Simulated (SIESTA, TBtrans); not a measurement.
# 5 atomic layers of GaAs(001), As-terminated, between Pd(100) leads (relaxed at zero bias, lead layers held): electron transport, part 2 of 3

Which level of theory is enough for the transmission of 5 atomic layers of GaAs(001), As-terminated, between Pd(100) leads (relaxed at zero bias, lead layers held)? The current runs along the third cell vector; the first and last atoms are layers of the leads.

SIESTA 5.4.2 and TBtrans 5.4.2; PBE, numerical atomic orbitals (DZP), PseudoDojo norm-conserving files converted to PSML; other levels are named step by step (the session's first sound run).

So far. Step 2 (Relaxing the channel): The path lists 4 of the run's 5 geometries; the energy of the last one is missing from the table. From the first geometry to the last the energy changes by -0.471 eV. Step 3 (Bulk run of the lead): SIESTA lists orbital radii in bohr. The longest on the lead's atoms, 7.50 bohr, is 3.97 Å, so two such orbitals overlap up to 7.94 Å; the nearest atoms of layers two apart are 10.05 Å apart.

In doubt: a PseudoDojo file used here is known to give poor structures and forces, which bears on pressures, cells, forces and phonons.

## Step 4: The junction at zero bias, case PBE, DZP, periodic

This step: PBE, numerical atomic orbitals (DZP), PseudoDojo norm-conserving files converted to PSML; periodic run of the junction (SIESTA 5.4.2).

System of this step: 5 atomic layers of GaAs(001), As-terminated, between Pd(100) leads as built, then relaxed. The cell holds 31 atoms: 26 Pd, 3 As and 2 Ga. Its edges and angles: a = 3.940 Å, b = 3.940 Å, c = 33.125 Å, α = 90.0°, β = 90.0°, γ = 90.0°. Regions: left electrode layer, 8 atoms (8 Pd); scattering region, 15 atoms (10 Pd, 3 As and 2 Ga); right electrode layer, 8 atoms (8 Pd). The structure's axis is c.

The junction runs as a periodic cell, and its Hamiltonian is saved for the transmission.

The input, DEV.fdf:

```
SystemLabel DEV
NumberOfAtoms 31
NumberOfSpecies 3
%block ChemicalSpeciesLabel
  1 46 Pd
  2 33 As
  3 31 Ga
%endblock ChemicalSpeciesLabel
LatticeConstant 1.0 Ang
%block LatticeVectors
  3.940000 0.000000 0.000000
  0.000000 3.940000 0.000000
  0.000000 0.000000 33.124943
%endblock LatticeVectors
AtomicCoordinatesFormat Ang
%block AtomicCoordinatesAndAtomicSpecies
  0.000000 0.000000 0.985000 1
  1.970000 1.970000 0.985000 1
  1.970000 0.000000 2.955000 1
  0.000000 1.970000 2.955000 1
  0.000000 0.000000 4.925000 1
  1.970000 1.970000 4.925000 1
  1.970000 0.000000 6.895000 1
  0.000000 1.970000 6.895000 1
  0.000000 -0.000000 8.894626 1
  1.970000 1.970000 8.851846 1
  1.970000 0.000000 10.816961 1
  0.000000 1.970000 10.934837 1
  0.000000 0.000000 12.475234 2
  1.970000 -0.000000 14.100623 3
  1.970000 1.970000 15.578561 2
  -0.000000 1.970000 17.055749 3
  -0.000000 -0.000000 18.681321 2
  1.970000 0.000000 20.220633 1
  -0.000000 1.970000 20.337931 1
  0.000000 -0.000000 22.260767 1
  1.970000 1.970000 22.302811 1
  1.970000 0.000000 24.266859 1
  0.000000 1.970000 24.255044 1
  0.000000 0.000000 26.229943 1
  1.970000 1.970000 26.229943 1
  1.970000 0.000000 28.199943 1
  0.000000 1.970000 28.199943 1
  0.000000 0.000000 30.169943 1
  1.970000 1.970000 30.169943 1
  1.970000 0.000000 32.139943 1
  0.000000 1.970000 32.139943 1
%endblock AtomicCoordinatesAndAtomicSpecies
XC.Functional GGA
XC.Authors PBE
PAO.BasisSize DZP
PAO.EnergyShift 0.01 Ry
PAO.SplitNorm 0.15
Mesh.Cutoff 300 Ry
ElectronicTemperature 300 K
Spin non-polarized
MaxSCFIterations 200
SCF.MustConverge true
SCF.DM.Tolerance 0.0001
SCF.H.Tolerance 0.001 eV
SCF.Mixer.Method Pulay
SCF.Mixer.Weight 0.05
SCF.Mixer.History 10
WriteMullikenPop 1
%block kgrid.MonkhorstPack
  8 0 0 0.0
  0 8 0 0.0
  0 0 2 0.0
%endblock kgrid.MonkhorstPack
%block TS.Elecs
  Left
  Right
%endblock TS.Elecs
%block TS.Elec.Left
  HS ELEC.TSHS
  DM-init bulk
  chemical-potential Left
  semi-inf-direction -A3
  electrode-position 1
  bulk true
  Eta 0.0001 eV
  Out-of-core true
  tbt.Out-of-core false
%endblock TS.Elec.Left
%block TS.Elec.Right
  HS ELEC.TSHS
  DM-init bulk
  chemical-potential Right
  semi-inf-direction +A3
  electrode-position end -1
  bulk true
  Eta 0.0001 eV
  Out-of-core true
  tbt.Out-of-core false
%endblock TS.Elec.Right
%block TS.ChemPots
  Left
  Right
%endblock TS.ChemPots
%block TS.ChemPot.Left
  mu V/2
  contour.eq
    begin
      C-Left
      T-Left
    end
%endblock TS.ChemPot.Left
%block TS.Contour.C-Left
  part circle
  from -110.0 eV + V/2 to -10 kT + V/2
  points 40
  method g-legendre
%endblock TS.Contour.C-Left
%block TS.Contour.T-Left
  part tail
  from prev to inf
  points 10
  method g-fermi
%endblock TS.Contour.T-Left
%block TS.ChemPot.Right
  mu -V/2
  contour.eq
    begin
      C-Right
      T-Right
    end
%endblock TS.ChemPot.Right
%block TS.Contour.C-Right
  part circle
  from -110.0 eV - V/2 to -10 kT - V/2
  points 40
  method g-legendre
%endblock TS.Contour.C-Right
%block TS.Contour.T-Right
  part tail
  from prev to inf
  points 10
  method g-fermi
%endblock TS.Contour.T-Right
TS.Elecs.Neglect.Principal true
TS.Contours.Eq.Pole 2.5 eV
%block TS.Contours.nEq
  neq
%endblock TS.Contours.nEq
%block TS.Contour.nEq.neq
  part line
  from -|V|/2 - 5 kT to |V|/2 + 5 kT
  delta 0.02 eV
  method mid-rule
%endblock TS.Contour.nEq.neq
Diag.ParallelOverK true
SaveElectrostaticPotential true
DM.UseSaveDM true
SolutionMethod diagon
TS.HS.Save true
```

Started as:

```bash
$ OMP_NUM_THREADS=1 mpirun -n 4 siesta DEV.fdf > periodic.scf0.out
```

The program printed:

```text
[set-up: chosen lines alone; mixer, timer, moment and ruler lines and repeats of a warning are left out throughout]
                           *  WELCOME TO SIESTA  *
reinit: Reading from file DEV.fdf
reinit: System Label: DEV
Semicore shell(s) with  8 electrons included in the valence for Pd
Semicore shell(s) with 10 electrons included in the valence for As
Semicore shell(s) with 10 electrons included in the valence for Ga
# WARNING: This information might be incomplete!
siesta: System type = bulk
initatomlists: Number of atoms, orbitals, and projectors:     31   584   558
redata: Spin configuration                          = none
redata: Mesh Cutoff                                 =   300.0000 Ry
redata: Max. number of SCF Iter                     =      200
Total number of electrons:   539.000000
siesta: k-grid: Number of k-points = 77
Attempting to read DM from file... Failed...
InitMesh: MESH = 48 x 48 x 360 = 829440
InitMesh: Mesh cutoff (required, used) =   300.000   326.435 Ry
[...]
iscf     Eharris(eV)        E_KS(eV)     FreeEng(eV)     dDmax    Ef(eV) dHmax(eV)
   scf:    1  -108195.368414  -108532.592493  -108532.712876  0.927878 -4.779008 72.027236
   scf:    2   -86478.700655  -101747.239443  -101747.300032  1.629559 -3.259472576.921233
   scf:    3  -106344.286448  -108416.967594  -108417.062825  1.464305 -4.433765 88.122684
   scf:    4  -108611.025501  -108642.161212  -108642.280197  0.201396 -4.663688  8.272416
   scf:    5  -108639.786509  -108642.187532  -108642.306723  0.013186 -4.668319  9.464638
   scf:    6  -108557.052553  -108618.558282  -108618.685605  0.095185 -4.735095 28.213020
   scf:    7  -108649.807826  -108646.009128  -108646.131943  0.051886 -4.728946  6.641465
   scf:    8  -108647.604787  -108647.036771  -108647.163313  0.033303 -4.806418  4.251549
   scf:    9  -108606.508870  -108632.999624  -108633.131804  0.086079 -4.966781 22.935829
   scf:   10  -108618.269762  -108626.266470  -108626.399701  0.035306 -5.036121 27.081096
   scf:   11  -108655.536850  -108645.254379  -108645.386440  0.036491 -5.061177  9.002417
   scf:   12  -108649.314628  -108647.750285  -108647.881234  0.016416 -5.079727  4.890296
   scf:   13  -108648.666879  -108648.334087  -108648.464386  0.011972 -5.088769  2.599975
   scf:   14  -108648.501760  -108648.475592  -108648.605787  0.007491 -5.090541  0.566323
   scf:   15  -108648.477914  -108648.480690  -108648.611198  0.007887 -5.092614  0.305076
   scf:   16  -108648.486758  -108648.484784  -108648.616021  0.010275 -5.094350  0.317480
   scf:   17  -108648.485785  -108648.487006  -108648.618702  0.003437 -5.094830  0.118958
   scf:   18  -108648.487104  -108648.487107  -108648.618858  0.000588 -5.094621  0.111693
   scf:   19  -108648.487259  -108648.487222  -108648.619043  0.000785 -5.094668  0.089009
   scf:   20  -108648.487258  -108648.487251  -108648.619133  0.000365 -5.094681  0.064138
   scf:   21  -108648.487273  -108648.487281  -108648.619199  0.000332 -5.094767  0.040238
   scf:   22  -108648.487282  -108648.487295  -108648.619240  0.000214 -5.094770  0.035526
   scf:   23  -108648.487228  -108648.487267  -108648.619297  0.000544 -5.094957  0.012343
   scf:   24  -108648.487174  -108648.487224  -108648.619312  0.000375 -5.095115  0.004008
   scf:   25  -108648.487214  -108648.487219  -108648.619313  0.000025 -5.095113  0.003897
   scf:   26  -108648.487202  -108648.487211  -108648.619315  0.000088 -5.095092  0.003736
   scf:   27  -108648.487214  -108648.487213  -108648.619314  0.000050 -5.095100  0.003809
   scf:   28  -108648.487194  -108648.487203  -108648.619316  0.000101 -5.095066  0.003399
   scf:   29  -108648.487185  -108648.487194  -108648.619317  0.000069 -5.095031  0.003009
   scf:   30  -108648.487187  -108648.487191  -108648.619317  0.000018 -5.095028  0.002924
   scf:   31  -108648.487182  -108648.487186  -108648.619317  0.000019 -5.095030  0.001762
   scf:   32  -108648.487181  -108648.487184  -108648.619317  0.000014 -5.095037  0.003061
   scf:   33  -108648.487177  -108648.487180  -108648.619317  0.000015 -5.095042  0.002276
   scf:   34  -108648.487168  -108648.487174  -108648.619317  0.000027 -5.095050  0.000779
SCF Convergence by DM+H criterion
max |DM_out - DM_in|         :     0.0000274706
max |H_out - H_in|      (eV) :     0.0007789216
SCF cycle converged after 34 iterations
[...]
siesta: E_KS(eV) =          -108648.4872
[...]
Max    0.204027    constrained
[...]
siesta: Final energy (eV):
siesta:  Band Struct. =  -17028.289354
siesta:       Kinetic =   41752.777395
siesta:       Hartree =   65908.557049
siesta:         Edftu =       0.000000
siesta:       Eso     =       0.000000
siesta:    Ext. field =       0.000000
siesta:         Exch. =  -17032.274366
siesta:         Corr. =   -1007.341289
siesta:     Bulk bias =       0.000000
siesta:   Exch.-corr. =  -18039.615655
siesta:  Ion-electron = -176183.205208
siesta:       Ion-ion =  -22087.000756
siesta:       Ekinion =       0.000000
siesta: D3 dispersion =       0.000000
siesta:         Total = -108648.487174
siesta:         Fermi =      -5.095050
siesta: Atomic forces (eV/Ang):
siesta:      1   -0.000000    0.000000    0.015592
siesta:      2   -0.000000   -0.000000    0.017551
siesta:      3    0.000000   -0.000000   -0.000190
siesta:      4    0.000000   -0.000000    0.008415
siesta:      5   -0.000000   -0.000000   -0.060277
siesta:      6    0.000000    0.000000    0.018991
siesta:      7    0.000000   -0.000000    0.037475
siesta:      8   -0.000000   -0.000000   -0.046144
siesta:      9    0.000000   -0.000000   -0.009621
siesta:     10   -0.000000   -0.000000    0.019603
siesta:     11    0.000000   -0.000000   -0.076031
siesta:     12    0.000000    0.000000   -0.021521
siesta:     13    0.000000   -0.000000    0.051636
siesta:     14   -0.000000   -0.000000   -0.197256
siesta:     15   -0.000000   -0.000000   -0.003843
siesta:     16   -0.000000   -0.000000    0.204027
siesta:     17    0.000000   -0.000000   -0.056089
siesta:     18   -0.000000   -0.000000    0.034477
siesta:     19   -0.000000   -0.000000    0.079829
siesta:     20   -0.000000    0.000000    0.015065
siesta:     21   -0.000000    0.000000   -0.021325
siesta:     22    0.000000   -0.000000   -0.009064
siesta:     23    0.000000    0.000000    0.009954
siesta:     24   -0.000000   -0.000000    0.062829
siesta:     25    0.000000   -0.000000   -0.016614
siesta:     26   -0.000000    0.000000   -0.012336
siesta:     27    0.000000   -0.000000   -0.001735
siesta:     28    0.000000   -0.000000   -0.005354
siesta:     29   -0.000000   -0.000000   -0.007418
siesta:     30   -0.000000    0.000000   -0.009510
siesta:     31    0.000000   -0.000000   -0.003798
siesta: ----------------------------------------
siesta:    Tot    0.000000   -0.000000    0.017320
[...]
WARNING: BASIS_ENTHALPY and BASIS_HARRIS_ENTHALPY files are deprecated. They will be removed in future releases.
[...]
Mulliken Atomic Populations:
Atom #   charge [q] valence [e]  Species
     1     0.000044   17.999956  Pd
     2    -0.001261   18.001261  Pd
     3     0.000551   17.999449  Pd
     4     0.001690   17.998310  Pd
     5     0.000458   17.999542  Pd
     6     0.000970   17.999030  Pd
     7    -0.000415   18.000415  Pd
     8     0.007869   17.992131  Pd
     9    -0.088926   18.088926  Pd
    10     0.003554   17.996446  Pd
    11     0.030836   17.969164  Pd
    12    -0.085978   18.085978  Pd
    13     0.287026   14.712974  As
    14    -0.459974   13.459974  Ga
    15     0.606877   14.393123  As
    16    -0.459974   13.459974  Ga
    17     0.286694   14.713306  As
    18    -0.085302   18.085302  Pd
    19     0.030122   17.969878  Pd
    20    -0.088942   18.088942  Pd
    21     0.003447   17.996553  Pd
    22     0.008273   17.991727  Pd
    23     0.000496   17.999504  Pd
    24    -0.000815   18.000815  Pd
    25    -0.000268   18.000268  Pd
    26     0.002333   17.997667  Pd
    27     0.002022   17.997978  Pd
    28    -0.000540   18.000540  Pd
    29    -0.001821   18.001821  Pd
    30     0.000442   17.999558  Pd
    31     0.000513   17.999487  Pd
--------------------
 Total    -0.000000
[...]
Job completed
Job completed
```

Run time: 10 min. Hardware: 4 MPI ranks of Arm Neoverse V1, shared host; peak memory 1.6 GiB.

Numbers from this step:

```
free energy  : -108648.6193 eV
Fermi energy : -5.095 eV
orbitals     : 584
lead step    : 0.01212 eV
```

This run is periodic; the leads' self-energies come in only at the next step. Counted from each run's Fermi level, the end layer's on-site energies lie 0.012 eV from those of the bulk electrode, a small step on average.

## Step 5: Transmission at zero bias, case PBE, DZP, periodic

This step: PBE, numerical atomic orbitals (DZP), PseudoDojo norm-conserving files converted to PSML; Hamiltonian of the periodic cell between leads' self-energies (TBtrans 5.4.2).

T(E) comes from the Green function of the saved Hamiltonian with both leads attached, energy by energy.

The input, TBT.fdf:

```
TS.Voltage 0 eV
TBT.HS DEV.TSHS
%block TBT.k
  14 0 0 0.0
  0 14 0 0.0
  0 0 1 0.0
%endblock TBT.k
%block TBT.Contour.line
  from -1.02 eV to 1.02 eV
  delta 0.04 eV
  method mid-rule
%endblock TBT.Contour.line
TBT.T.Bulk true
TBT.DOS.Gf true
TBT.T.Eig 0
TBT.Elecs.Eta 0.0001 eV
%include DEV.fdf
```

Started as:

```bash
$ OMP_NUM_THREADS=1 mpirun -n 4 tbtrans TBT.fdf > periodic.tbt0.out
```

The program printed:

```text
[set-up: chosen lines alone; mixer, timer, moment and ruler lines and repeats of a warning are left out throughout]
                           *  WELCOME TO TBtrans  *
reinit: Reading from file TBT.fdf
reinit: System Label: DEV
tbt: Number of transport k-points = 100
tbt: Electronic temperature (reference)             =  300.0000 K
tbt: No applied bias
tbt:           >> Electrodes <<
tbt: >> Left
tbt:   Chemical shift                               =    0.000000 eV
tbt:   Electronic temperature                       =  300.000000 K
tbt:   Electrode self-energy imaginary Eta          =  0.1000E-03 eV
tbt: >> Right
tbt:   Chemical shift                               =    0.000000 eV
tbt:   Electronic temperature                       =  300.000000 K
tbt:   Electrode self-energy imaginary Eta          =  0.1000E-03 eV
ts:              >> TBtrans contour <<
 Left principal cell is perfect!
 Right principal cell is perfect!
Region (15): [A]-device
  [ 9 -- 23 ]
  [ 1 -- 8 ]
  [ 9 -- 14 ]
  [ 24 -- 31 ]
  [ 17 -- 23 ]
Region (3): [TRI] device region
tbt: [memory] sum of electrode and sparse: 14.370 MB
tbt: Estimated file size of DEV.TBT.nc: 11.430 MB
[...]
Currents (ensure entire Fermi function window):
Left -> Right, V [V] / I [A]:  0.00000     V /  0.00000     A
Left -> Right, V [V] / P [W]:  0.00000     V /  0.00000     W
```

The job ended after 8 min (4 MPI ranks; peak memory 0.24 GiB).

This step gave:

```yaml
transmission_at_the_fermi_level: 0.4069
open_channels_of_the_lead: 3.163
conductance: 0.4126 G₀
conductance_per_area: 2.06e14 S/m²
thermopower: 8.554 μV/K
```

One spin. Transmission against energy, zero at the Fermi level:

```csv
energy (eV),transmission
-1.000,0.422
-0.920,0.460
-0.800,0.515
-0.760,0.531
-0.720,0.483
-0.600,0.597
-0.520,0.536
-0.440,0.556
-0.320,0.534
-0.240,0.498
-0.160,0.456
-0.040,0.435
0.000,0.407
0.040,0.398
0.160,0.328
0.240,0.290
0.320,0.326
0.400,0.329
0.440,0.318
0.520,0.280
0.600,0.343
0.640,0.362
0.720,0.345
0.800,0.341
0.920,0.347
1.000,0.391
```

At the mean Fermi level; k in fractions of b1, b2. Transmission by k, the first 40 of 100 rows:

```csv
k1,k2,weight,t
-0.4286,0,0.0102,0.8607
-0.3571,0,0.0102,0.8224
-0.2857,0,0.0102,0.5778
-0.2143,0,0.0102,0.1184
-0.1429,0,0.0102,0.598
-0.07143,0,0.0102,1.119
0,0,0.005102,1.147
0.5,0,0.005102,0.8446
-0.4286,0.07143,0.0102,1.096
-0.3571,0.07143,0.0102,0.7188
-0.2857,0.07143,0.0102,0.6584
-0.2143,0.07143,0.0102,0.385
-0.1429,0.07143,0.0102,0.06109
-0.07143,0.07143,0.0102,0.9867
0,0.07143,0.0102,1.134
0.07143,0.07143,0.0102,0.9867
0.1429,0.07143,0.0102,0.06109
0.2143,0.07143,0.0102,0.385
0.2857,0.07143,0.0102,0.6584
0.3571,0.07143,0.0102,0.7188
0.4286,0.07143,0.0102,1.096
0.5,0.07143,0.0102,1.091
-0.4286,0.1429,0.0102,0.275
-0.3571,0.1429,0.0102,0.2787
-0.2857,0.1429,0.0102,0.6222
-0.2143,0.1429,0.0102,0.9041
-0.1429,0.1429,0.0102,0.3941
-0.07143,0.1429,0.0102,0.1205
0,0.1429,0.0102,0.6151
0.07143,0.1429,0.0102,0.1205
0.1429,0.1429,0.0102,0.3941
0.2143,0.1429,0.0102,0.9041
0.2857,0.1429,0.0102,0.6222
0.3571,0.1429,0.0102,0.2787
0.4286,0.1429,0.0102,0.275
0.5,0.1429,0.0102,0.3994
-0.4286,0.2143,0.0102,0.06509
-0.3571,0.2143,0.0102,0.03306
-0.2857,0.2143,0.0102,0.2689
-0.2143,0.2143,0.0102,0.9176
```

Mulliken DOS an atom, one spin over height of the atomic layer and energy from the Fermi level.

Ten even steps from '_' (0.08 states/eV) to '@' (2.80 states/eV), each cell a mean:
```
..__________________
____________________
____________________
____________________
..__________________
..__________________
..__________________
____________________
..__________________
..______________....
--______________::--
@@..__________..--++
**..__________..==**
##::__________::==++
**::__________::====
**::__________::==--
##::__________::----
##..__________::--::
@@..__________::--::
**::__________::----
**::__________--==::
**::__________::--::
```
Columns: height of the atomic layer (Å) from 8.87 to 24.3 (not evenly spaced); rows upwards: energy from the Fermi level (eV) from -1 to 1.

One spin. The open channels of the lead by energy, zero at the Fermi level:

```csv
energy (eV),open channels of the lead
-1.000,4.45
-0.920,4.53
-0.800,4.30
-0.720,4.36
-0.600,4.65
-0.520,4.45
-0.440,4.55
-0.320,4.73
-0.240,4.61
-0.160,4.95
-0.040,3.65
0.000,3.16
0.040,2.69
0.160,1.98
0.240,1.47
0.320,1.19
0.440,1.31
0.520,1.31
0.600,1.29
0.720,1.33
0.800,1.33
0.920,1.45
1.000,1.45
```

One spin; device region. Density of states, device against energy, zero at the Fermi level; read off at these points:

```csv
energy (eV),"density of states, device (states/eV)"
-1.000,10.4
-0.960,10.8
-0.880,13.8
-0.840,10.4
-0.800,12.2
-0.720,11.2
-0.680,13.9
-0.640,10.9
-0.560,11.2
-0.520,11.1
-0.440,12.1
-0.400,11.5
-0.360,11.5
-0.280,12.8
-0.240,12.9
-0.200,14.7
-0.120,11.9
-0.080,13.5
-0.040,16.2
0.000,8.28
0.040,8.55
0.080,6.39
0.120,4.98
0.200,4.41
0.240,3.58
0.280,2.93
0.360,2.95
0.400,2.73
0.440,2.85
0.520,2.90
0.560,2.62
0.640,2.54
0.680,2.35
0.720,2.18
0.800,2.21
0.840,2.24
0.880,2.28
0.960,3.48
1.000,2.66
```

The conductance is 0.413 G0. The layers next to the electrodes carry up to 3.1 times the density of states of their neighbours, as a mean over the energy window, which a clean join to the bulk electrodes would not give, so these densities of states aren't the junction's own. In two junctions of this kind that were run again with their own Hamiltonian in the electrode layers, the excess vanished and the conductance moved by 4 and 5 % (one of them with a smaller broadening too); single k-points can move more. By hand: With G0 = 2e²/h = 77.48 µS, G = 0.413 × 77.48 µS = 32.0 µS, a resistance of 31.3 kΩ a cell. Mott's formula S = −(π²k²T/3e) d ln T/dE has the factor 7.33 µV/K × eV at 300 K; T(−0.05 eV) = 0.4412 and T(+0.05 eV) = 0.3922 give a slope of -1.18 per eV and S ≈ 8.62 µV/K, against 8.55 from the full integral. Per area that is a resistance of 0.00486 Ω µm², or 4.23 fΩ m² once the contact resistance of the lead's 3.189 channels (thermal mean) is taken off.

(Part 2 of 3 ends here.)

[Logs are printed without paths, hosts, clocks, repeated set-up lines and the standing remarks that a program may print on its own settings, such as how far it seeks lower states.]

[Hosts, paths, dates, database ids (printed as entryN), source tags and the programs' standing remarks are cut or masked in the printed files.]

[The hand estimate by Mott's formula is printed only where it lies within 25 % of the full integral.]
